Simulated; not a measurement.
# MoSi2N4/MoSi2N4 (MoSi2N4 type multilayer): band gap by G0W0 on PBEsol, part 2 of 3

How far does one-shot GW move the PBEsol gap of MoSi2N4/MoSi2N4 (MoSi2N4 type multilayer)?

PBEsol, then G0W0 on it, plane waves, PAW. Known limits of the many-body steps: not at the basis limit; coarse mesh for a sheet; no spin-orbit coupling.

So far: The starting structure; Relaxation.

## 3. Bands along the symmetry lines

Levels along a band path, at the cheap level, show where the edges lie and whether the meshes to come will hold them.

This step: DFT, PBEsol, plane waves, PAW; PAW set soft_1.

The cell differs from the one that the last finished run ended in (c 61.400 → 56.400 Å).

Contents of input.yaml:

```yaml
crystal:
  lattice:
    - [2.8792076796, 0.0, 0.0]
    - [-1.4396038398, 2.4934669933, 0.0]
    - [0.0, 0.0, 56.4]
  atoms:
    - { symbol: Mo, position: [0.0, 0.0, 0.4147479576] }
    - { symbol: "N", position: [0.3333333333, 0.6666666667, 0.4366006737] }
    - { symbol: "N", position: [0.3333333333, 0.6666666667, 0.3928771717] }
    - { symbol: Si, position: [0.3333333333, 0.6666666667, 0.4673375125] }
    - { symbol: Si, position: [0.3333333333, 0.6666666667, 0.362112099] }
    - { symbol: "N", position: [0.6666666667, 0.3333333333, 0.476213252] }
    - { symbol: "N", position: [0.6666666667, 0.3333333333, 0.353048852] }
    - { symbol: Mo, position: [0.0, 0.0, 0.5852520424] }
    - { symbol: "N", position: [0.6666666667, 0.3333333333, 0.6071228283] }
    - { symbol: "N", position: [0.6666666667, 0.3333333333, 0.5633993263] }
    - { symbol: Si, position: [0.6666666667, 0.3333333333, 0.637887901] }
    - { symbol: Si, position: [0.6666666667, 0.3333333333, 0.5326624875] }
    - { symbol: "N", position: [0.3333333333, 0.6666666667, 0.646951148] }
    - { symbol: "N", position: [0.3333333333, 0.6666666667, 0.523786748] }
  periodic: [true, true, false]
kpoints:
  mp_grid: { grid: [9, 9, 1] }
  band_path:
    path:
      - [0, 0, 0]
      - [0.5, 0, 0]
      - [0.3333333333333, 0.3333333333333, 0]
      - [0, 0, 0]
    npoints: 10
hamiltonian:
  xc: pbesol
  pseudopotentials: { kind: paw, paw: { folder: soft_1 }, xc_functional: pbe }
scf:
  occupations: { method: fermi_dirac, width: 0.02 }
  n_extra_bands: 8
output:
  eigenvalues: true
  forces: true
  stress: true
  write_density: true
  write_potential: true
  elf: true
  volumetric_format: npy
```

Launch:

```
$ dft run input.yaml --threads 2 --pin off --max-ram 92160MiB --backend cuda --events-out ev --progress --plain --runs-dir out --devices 1 --max-vram 13GiB
```

Numbers of over 12 decimals in the logs are rounded to 6 here.

What it wrote:

```text
[...]
GPUs: using 1 of 1 available (devices: 1).
[...]
GPU FFT provider: cuFFT
GPU libraries: cuBLAS 13.8.2, cuFFT 12.4.0, cuSOLVER 12.3.4
Crystal: 14 atoms, lattice volume = 404.907 Å³
Basis set: ecut = 420 eV, 7917 PW (Γ), exchange–correlation on 40×40×768 points (8 copies of the dense FFT grid, shifted against one another)
Bands: 50, of which v1, the nominal top of the filled ones, is band 42 counted from 1 (41 counted from 0)
Symmetry: 12 space group operations
[...]
k-points: 12 of 81
[...]
GPU buffer pool allocated for 153600 grid points (all kernels)
[...]
SCF iter   1: F=—  HF=-15342.235583 eV  |F-HF|=—  |Δ(HF+E_count)|=         —  Δρ=1.19e-1  dr2=6.72e1  ethr=3.10e-3  ⟨swp⟩=14.7  Hψ=4882  notcnv=0
[...]
SCF iter  13: F=-15323.845411 eV  HF=-15323.845411 eV  |F-HF|=9.31e-9  |Δ(HF+E_count)|=  2.46e-10  Δρ=1.66e-6  dr2=1.46e-8  ethr=1.19e-10  ⟨swp⟩=15.2  Hψ=7103  notcnv=0
SCF 1 converged in 13 iterations: F = -15323.845411 eV  dr2 = 1.46e-8
[...]
NSCF: frozen V_eff on 31 k-points
[...]
SCF converged after 13 iterations
Free energy (F): -15323.845411 eV
[...]
Internal energy: -15323.845411 eV  (E = F + TS)
E sigma→0 (E₀):  -15323.845411 eV
Fermi energy:    -4.495688 eV
[...]
--- Forces (eV/Å), atoms counted from 1 ---
  atom   1  Mo    -0.00000000    -0.00000000    -0.03270740
  atom   2  N     -0.00000000    -0.00000000     0.00678013
  atom   3  N      0.00000000    -0.00000000    -0.02240145
  atom   4  Si    -0.00000000    -0.00000000     0.00217252
  atom   5  Si     0.00000000    -0.00000000    -0.08977726
  atom   6  N      0.00000000     0.00000000     0.00458110
  atom   7  N      0.00000000     0.00000000    -0.03790289
  atom   8  Mo    -0.00000000     0.00000000     0.03270740
  atom   9  N      0.00000000     0.00000000     0.02240145
  atom  10  N     -0.00000000     0.00000000    -0.00678013
  atom  11  Si     0.00000000     0.00000000     0.08977726
  atom  12  Si     0.00000000     0.00000000    -0.00217252
  atom  13  N     -0.00000000    -0.00000000     0.03790289
  atom  14  N     -0.00000000    -0.00000000    -0.00458110
  max |Σ_I F_I| component: 1.85e-17 eV/Å
--- 2D stress c σ (N/m, compression-positive) ---
        7.361707       0.000000       0.000000
        0.000000       7.361707       0.000000
        0.000000       0.000000       0.000000
  P = ½ c Tr σ = 7.3617 N/m
--- Band table (eV; the first three rows and the last of 12) ---
  k-point 0: bands = [... 38 lower, -8.0099, -7.3560, -5.4429, -5.3201, -2.5563, -2.5563, -2.5551, -2.5551, ... 4 higher]
  k-point 1: bands = [... 38 lower, -7.6917, -7.3252, -5.6940, -5.6415, -2.7530, -2.6720, -2.6004, -2.6000, ... 4 higher]
  k-point 2: bands = [... 38 lower, -7.8482, -7.4478, -6.4365, -6.4153, -2.6822, -2.6594, -2.6574, -2.5769, ... 4 higher]
  k-point 11: bands = [... 38 lower, -7.7392, -7.7392, -5.7866, -5.7866, -3.6435, -3.6435, -1.2086, -1.2086, ... 4 higher]
```

The job ended after 11 s (1 × NVIDIA H100 80GB HBM3 (shared by 6 runs) with 2 threads of AMD EPYC 7R13 (Zen 3), shared host; peak memory 1.1 GiB).

The column dr2 measures how far the density is from self-consistency, as an energy; F and HF (Harris–Foulkes) agree once it is small.

This step gave:

```yaml
filled_bands: 42
gap: 1.677 eV
valence_top_at: Γ
conduction_bottom_at: K
least_direct_gap: 2.143 eV
cell_height: 56.40 Å
thickness_between_outer_atoms: 16.58 Å
ionisation_potential_top_face: 5.320 eV
electron_affinity_top_face: 3.643 eV
```

The gap is indirect, with the least direct gap 0.47 eV higher.

Electronic bands along the path, in eV, zero at the top of the highest nominally filled band:

| point | band 39 | band 40 | band 41 | band 42 | band 43 | band 44 | band 45 | band 46 |
| --- | --- | --- | --- | --- | --- | --- | --- | --- |
| Γ | -2.69 | -2.04 | -0.12 | 0.00 | 2.76 | 2.76 | 2.77 | 2.77 |
| halfway | -2.55 | -2.14 | -1.27 | -1.24 | 2.67 | 2.67 | 2.67 | 2.78 |
| M | -2.12 | -2.02 | -1.18 | -1.16 | 2.24 | 2.27 | 2.74 | 2.80 |
| halfway | -2.27 | -2.21 | -0.88 | -0.87 | 2.40 | 2.40 | 3.53 | 3.54 |
| K | -2.42 | -2.42 | -0.47 | -0.47 | 1.68 | 1.68 | 4.11 | 4.11 |
| halfway | -2.49 | -2.31 | -1.46 | -1.45 | 2.66 | 2.73 | 2.92 | 2.93 |
| Γ | -2.69 | -2.04 | -0.12 | 0.00 | 2.76 | 2.76 | 2.77 | 2.77 |

Valence density in the ca plane at fractional y = 0.333, with atoms of N and Si within 0.2 Å of it. It is the smooth field of the valence electrons, not physical close to the nuclei.

Values in e/Å³, 5 rows by 16 columns, each cell a mean:
```
0.0 0.0 0.0 0.0 0.3 1.7 0.3 0.2 0.3 0.3 0.2 0.6 1.6 0.2 0.2 0.4
0.0 0.0 0.0 0.0 0.7 3.2 0.4 0.1 0.2 0.2 0.1 1.0 3.1 0.3 0.2 0.2
0.0 0.0 0.0 0.0 0.3 1.7 0.3 0.2 0.3 0.3 0.2 0.6 1.6 0.2 0.2 0.4
0.0 0.0 0.0 0.0 0.1 0.4 0.3 0.5 0.8 0.7 0.4 0.3 0.4 0.1 0.3 0.5
0.0 0.0 0.0 0.0 0.1 0.4 0.3 0.5 0.8 0.7 0.4 0.3 0.4 0.1 0.3 0.5
```
Columns run along c (16.0 Å, from fractional 0.26 to 0.55 of the cell), rows up along a (2.9 Å). Atoms in or near the plane, at fractional coordinates: N at (0.48, 0.67), N at (0.35, 0.67), Si at (0.53, 0.67).

ELF in the ca plane at fractional y = 0.333, with atoms of N and Si within 0.2 Å of it. It is the smooth field of the valence electrons, not physical close to the nuclei.

Ten even steps from '0' (0.00) to '9' (0.85), each cell a mean:
```
00000000000000000257999951133222223311489996
00000000000000002579965862001134421001686699
00000000000000002589932872000146420001683299
00000000000000001479977862011134321101697799
00000000000000000246899852234222224421489986
00000000000000000012456533577423337753356642
00000000000000000000123223688434347864223310
00000000000000000013567632467423236753367752
```
Columns run along c (16.0 Å, from fractional 0.22 to 0.50 of the cell), rows up along a (2.9 Å). Atoms in or near the plane, at fractional coordinates: N at (0.48, 0.67), N at (0.35, 0.67).

## 4. G0W0 on the 9×9×1 mesh

Now the one-shot GW correction: screening in the RPA, then the self-energy of the levels asked for. This step takes PAW set soft_1 files.

This step: G0W0 on PBEsol, plane waves, PAW; PAW set soft_1.

input.yaml: that of step 3 with these lines changed.

```diff
@@ -23,9 +23,2 @@
   mp_grid: { grid: [9, 9, 1] }
-  band_path:
-    path:
-      - [0, 0, 0]
-      - [0.5, 0, 0]
-      - [0.3333333333333, 0.3333333333333, 0]
-      - [0, 0, 0]
-    npoints: 10
 hamiltonian:
@@ -34,11 +27,9 @@
 scf:
-  occupations: { method: fermi_dirac, width: 0.02 }
-  n_extra_bands: 8
-output:
-  eigenvalues: true
-  forces: true
-  stress: true
-  write_density: true
-  write_potential: true
-  elf: true
-  volumetric_format: npy
+  occupations: { method: fixed }
+  convergence: { dr2_threshold: 1.0e-10 }
+gw:
+  n_empty_bands: 481
+  ecut_chi: 65.0
+  qp_bands: [v4, c4]
+  qp_kpoints: band_edges
+  screening: { model: contour_deformation }
```

What it wrote:

```text
GPUs: using 1 of 1 available (devices: 1).
[...]
GPU FFT provider: cuFFT
GPU libraries: cuBLAS 13.8.2, cuFFT 12.4.0, cuSOLVER 12.3.4
Crystal: 14 atoms, lattice volume = 404.907 Å³
Basis set: ecut = 420 eV, 7917 PW (Γ)
Bands: 56, of which v1, the nominal top of the filled ones, is band 42 counted from 1 (41 counted from 0)
Symmetry: 12 space group operations
[...]
k-points: 12 of 81
[...]
GPU buffer pool allocated for 153600 grid points (all kernels)
[...]
SCF iter   1: F=—  HF=-15342.231841 eV  |F-HF|=—  |Δ(HF+E_count)|=         —  Δρ=1.19e-1  dr2=6.72e1  ethr=3.10e-3  ⟨swp⟩=7.8  Hψ=4066  notcnv=0  defer=137
[...]
SCF iter  16: F=-15323.845399 eV  HF=-15323.845399 eV  |F-HF|=4.11e-10  |Δ(HF+E_count)|=  3.26e-10  Δρ=7.33e-8  dr2=2.32e-11  ethr=1.00e-12  ⟨swp⟩=28.0  Hψ=5152  notcnv=0
SCF 1 converged in 16 iterations: F = -15323.845399 eV  dr2 = 2.32e-11
[...]
the band table was solved once the SCF had ended and its energy, with any forces and stress, was formed, with the checks that follow a solve (4141 applications of the Hamiltonian). They found nothing against the state; the energy, forces and stress were not computed again (output.eigenvalues in the input reference)
[...]
G₀W₀ screening: q 1/12
[... further progress lines ...]
[...]
SCF converged after 16 iterations
Free energy (F): -15323.845399 eV
[...]
Internal energy: -15323.845399 eV  (E = F + TS)
E sigma→0 (E₀):  -15323.845399 eV
Fermi energy:    -5.320020 eV
[...]
--- Band table (eV; the first three rows and the last of 12) ---
  k-point 0: bands = [... 38 lower, -8.0097, -7.3559, -5.4428, -5.3200, -2.5562, -2.5562, -2.5550, -2.5550, ... 10 higher]
  k-point 1: bands = [... 38 lower, -7.6915, -7.3251, -5.6938, -5.6414, -2.7529, -2.6719, -2.6003, -2.5999, ... 10 higher]
  k-point 2: bands = [... 38 lower, -7.8481, -7.4477, -6.4363, -6.4152, -2.6821, -2.6593, -2.6573, -2.5768, ... 10 higher]
  k-point 11: bands = [... 38 lower, -7.7390, -7.7390, -5.7864, -5.7864, -3.6434, -3.6434, -1.2085, -1.2085, ... 10 higher]
  ° read free of the cell's end (the report's vacuum.weakly_bound_levels)
--- G₀W₀: contour deformation, 6 samples at zero and on the imaginary axis and 2 off it, 81 q-points, 481 empty bands' worth ---
  eigenvalues of the whole cell's RPA ε∞ on this k-mesh (on a slab, of 1 + 4πα/V) = 1.2720, 3.7884, 3.7884; static W/v taken at q = 0 is 0.398013
  gw.qp_kpoints: band_edges: 8 of 12 stored k-points solved, in 1 pass; an edge of the gap read off the rows below is read off those points alone
    valence top: of the k-points left out ik 8 came nearest to being solved in a further pass, in band 42 (counted from 1, as in the quasiparticle table): it holds the edge there only if its correction is more favourable than any solved in that band by at least 0.942 eV; those differ by 0.234 eV
    conduction bottom: of the k-points left out ik 9 came nearest to being solved in a further pass, in band 43 (counted from 1, as in the quasiparticle table): it holds the edge there only if its correction is more favourable than any solved in that band by at least 0.844 eV; those differ by 0.184 eV
    ik  band        ε_KS         Σx   Σc(E_QP)       V_xc       Z   E_QP_lin       E_QP  E_QP is
     0    39     -8.0097   -21.2937     3.6159   -17.4069  0.7606    -8.2820    -8.2807  root
     0    40     -7.3559   -21.6279     3.5566   -17.8528  0.7662    -7.5751    -7.5744  root
     0    41     -5.4428   -20.9870     1.2484   -19.9979  0.7644    -5.1843    -5.1835  root
     0    42     -5.3200   -21.1386     1.3343   -20.0670  0.7656    -5.0581    -5.0574  root
     0    43     -2.5562   -15.1805    -3.9096   -20.2034  0.7564    -1.4166    -1.4429  root
     0    44     -2.5562   -15.1805    -3.9096   -20.2034  0.7564    -1.4166    -1.4429  root
     0    45     -2.5550   -15.1881    -3.9081   -20.2096  0.7563    -1.4153    -1.4415  root
     0    46     -2.5550   -15.1881    -3.9081   -20.2096  0.7563    -1.4153    -1.4415  root
     1    39     -7.6915   -21.7835     3.5115   -18.1620  0.7611    -7.8017    -7.8014  root
     1    40     -7.3251   -21.8009     3.5766   -18.0395  0.7659    -7.5104    -7.5099  root
     1    41     -5.6938   -21.0586     1.4525   -19.8460  0.7621    -5.4546    -5.4539  root
     1    42     -5.6414   -21.0841     1.4857   -19.8362  0.7630    -5.4043    -5.4036  root
     1    43     -2.7529   -14.5362    -3.9032   -19.5018  0.7656    -1.6688    -1.6905  root
     1    44     -2.6719   -14.7137    -3.8933   -19.6851  0.7633    -1.5705    -1.5938  root
     1    45     -2.6003   -15.2965    -3.9373   -20.3473  0.7568    -1.4608    -1.4868  root
     1    46     -2.5999   -15.3001    -3.9364   -20.3500  0.7567    -1.4604    -1.4864  root
     2    39     -7.8481   -21.4669     3.5954   -17.6674  0.7595    -8.0528    -8.0521  root
     2    40     -7.4477   -21.7054     3.5558   -17.9346  0.7645    -7.6634    -7.6627  root
     2    41     -6.4363   -20.6253     1.6501   -19.1617  0.7565    -6.2504    -6.2499  root
     2    42     -6.4152   -20.6570     1.6704   -19.1704  0.7571    -6.2318    -6.2313  root
     2    43     -2.6821   -14.6994    -3.9578   -19.7115  0.7651    -1.6055    -1.6278  root
     2    44     -2.6593   -15.6153    -4.0842   -20.8198  0.7572    -1.5128    -1.5390  root
     2    45     -2.6573   -15.6202    -4.0845   -20.8254  0.7572    -1.5102    -1.5365  root
     2    46     -2.5768   -14.9541    -3.9421   -19.9701  0.7620    -1.4785    -1.5029  root
     3    39     -7.8120   -21.2061     3.5690   -17.3295  0.7598    -8.1213    -8.1196  root
     3    40     -7.4166   -21.5156     3.5265   -17.7204  0.7641    -7.6865    -7.6853  root
     3    41     -6.7564   -20.2275     1.7448   -18.6004  0.7576    -6.6389    -6.6386  root
     3    42     -6.6708   -20.4870     1.8819   -18.7076  0.7590    -6.5685    -6.5683  root
     3    43     -2.5844   -13.3744    -4.2283   -18.6405  0.7717    -1.5249    -1.5465  root
     3    44     -2.5394   -16.2682    -4.4313   -21.8486  0.7541    -1.3606    -1.3903  root
     3    45     -2.5366   -16.2758    -4.4317   -21.8571  0.7540    -1.3572    -1.3870  root
     3    46     -2.4570   -14.1049    -4.2026   -19.3851  0.7644    -1.3536    -1.3794  root
     4    39     -7.5003   -21.8293     3.3363   -18.5556  0.7540    -7.4378    -7.4377  root
     4    40     -7.3365   -21.5182     3.6201   -17.5743  0.7650    -7.6619    -7.6603  root
     4    41     -6.5481   -20.0615     1.7017   -18.4494  0.7648    -6.4586    -6.4585  root
     4    42     -6.5139   -20.2184     1.7623   -18.5432  0.7646    -6.4268    -6.4267  root
     4    43     -3.0114    -8.8360    -4.2733   -14.0390  0.8031    -2.0686    -2.0817  root
     4    44     -2.9160    -8.8735    -4.2496   -14.0761  0.8015    -1.9487    -1.9631  root
     4    45     -2.5577   -10.2662    -4.3388   -15.6241  0.7889    -1.5193    -1.5386  root
     4    46     -2.4515   -10.1341    -4.3718   -15.5332  0.7899    -1.4045    -1.4242  root
[...]
10    43     -3.1204   -17.1660    -3.6833   -21.9377  0.7563    -2.0091    -2.0320  root
    10    44     -3.1130   -17.1993    -3.6798   -21.9694  0.7561    -1.9995    -2.0227  root
    10    45     -1.4350   -15.7562    -5.0706   -21.9471  0.7406    -0.2728    -0.3147  root
    10    46     -1.3782   -16.1403    -5.1013   -22.3739  0.7363    -0.2009    -0.2459  root
    11    39     -7.7390   -21.0209     3.3609   -17.2441  0.7620    -8.1581    -8.1550  root
    11    40     -7.7390   -21.0209     3.3609   -17.2441  0.7620    -8.1581    -8.1550  root
    11    41     -5.7864   -20.8083     1.0981   -20.0312  0.7661    -5.4665    -5.4655  root
    11    42     -5.7864   -20.8083     1.0981   -20.0312  0.7661    -5.4665    -5.4655  root
    11    43     -3.6434   -17.2534    -3.2664   -21.5714  0.7613    -2.5742    -2.5918  root
    11    44     -3.6434   -17.2534    -3.2664   -21.5714  0.7613    -2.5742    -2.5918  root
    11    45     -1.2085   -15.9968    -5.1697   -22.2772  0.7349    -0.0542    -0.0978  root
    11    46     -1.2085   -15.9968    -5.1697   -22.2772  0.7349    -0.0542    -0.0978  root
```

Elapsed: 2 min, on 1 × NVIDIA H100 80GB HBM3 (shared by 6 runs) with 2 threads; peak memory 2.6 GiB; 3.4 min of CPU time.

This step gave:

* bands summed: 523
* plane waves in the screening matrix: 429
* q-points in the mesh: 81
* G0W0 gap on the mesh: 2.466 eV
* k of the valence top: 0, 0, 0
* k of the conduction bottom: 0.3333, 0.3333, 0
* starting gap on the mesh: 1.677 eV
* Z at the valence top: 0.7656
* Z at the conduction bottom: 0.7613
* least direct G0W0 gap on the computed points: 2.874 eV

The gap on the mesh goes from 1.68 eV to 2.47 eV, a correction of +0.79 eV. Between the two edge states, bare exchange in place of the xc potential would open the gap by 5.39 eV, and correlation takes back 4.60 eV.

Limits: finite bands, cutoff and mesh; coarse mesh for a sheet; no spin-orbit coupling. v1 is the top filled band, c1 the lowest empty one. Levels before and after the correction, in eV, zero at the valence-band top of each column:

|  | conduction bottom | valence top |
| --- | --- | --- |
| Kohn-Sham | 1.68 | 0.00 |
| G0W0 | 2.47 | 0.00 |

|  | level | occupation | energy (eV) |
| --- | --- | --- | --- |
| Kohn-Sham | Γ v3 | 2 | -2.036 |
| Kohn-Sham | Γ v2 | 2 | -0.123 |
| Kohn-Sham | Γ v1 | 2 | 0.000 |
| Kohn-Sham | Γ c1-c3 | 0 | 2.764 |
| Kohn-Sham | (0.333 0.333 0) v3 | 2 | -2.419 |
| Kohn-Sham | (0.333 0.333 0) v2-v1 | 2 | -0.466 |
| Kohn-Sham | (0.333 0.333 0) c1-c2 | 0 | 1.677 |
| Kohn-Sham | (0.333 0.333 0) c3 | 0 | 4.112 |
| G0W0 | Γ v3 | 2 | -2.517 |
| G0W0 | Γ v2 | 2 | -0.126 |
| G0W0 | Γ v1 | 2 | 0.000 |
| G0W0 | Γ c1-c3 | 0 | 3.614 |
| G0W0 | (0.333 0.333 0) v3 | 2 | -3.098 |
| G0W0 | (0.333 0.333 0) v2-v1 | 2 | -0.408 |
| G0W0 | (0.333 0.333 0) c1-c2 | 0 | 2.466 |
| G0W0 | (0.333 0.333 0) c3 | 0 | 4.960 |

The parts of the quasiparticle energy at the two band edges (eV; QP = start + Σx + Σc − Vxc):

| run | edge | start | Σx | Σc | Vxc | Z | QP |
| --- | --- | --- | --- | --- | --- | --- | --- |
| G0W0 | valence top | -5.32 | -21.14 | 1.33 | -20.07 | 0.77 | -5.06 |
| G0W0 | conduction bottom | -3.64 | -17.25 | -3.27 | -21.57 | 0.76 | -2.59 |

[end of part 2 of 3]

[Paths, hosts, dates, memory and timing lines, banners, echoed tables and standing remarks are left out of the program output.]

[Logs are printed without paths, hosts, clocks, repeated set-up lines and the standing remarks that a program may print on its own settings, such as how far it seeks lower states.]

[Runs of the session that timed out or met a known fault of the program may be left out.]

[Cells called generated may have been cut or substituted from an entry of the Crystallography Open Database or the Materials Project.]

[Hosts, paths, dates, database ids (printed as entryN), source tags and the programs' standing remarks are cut or masked in the printed files.]
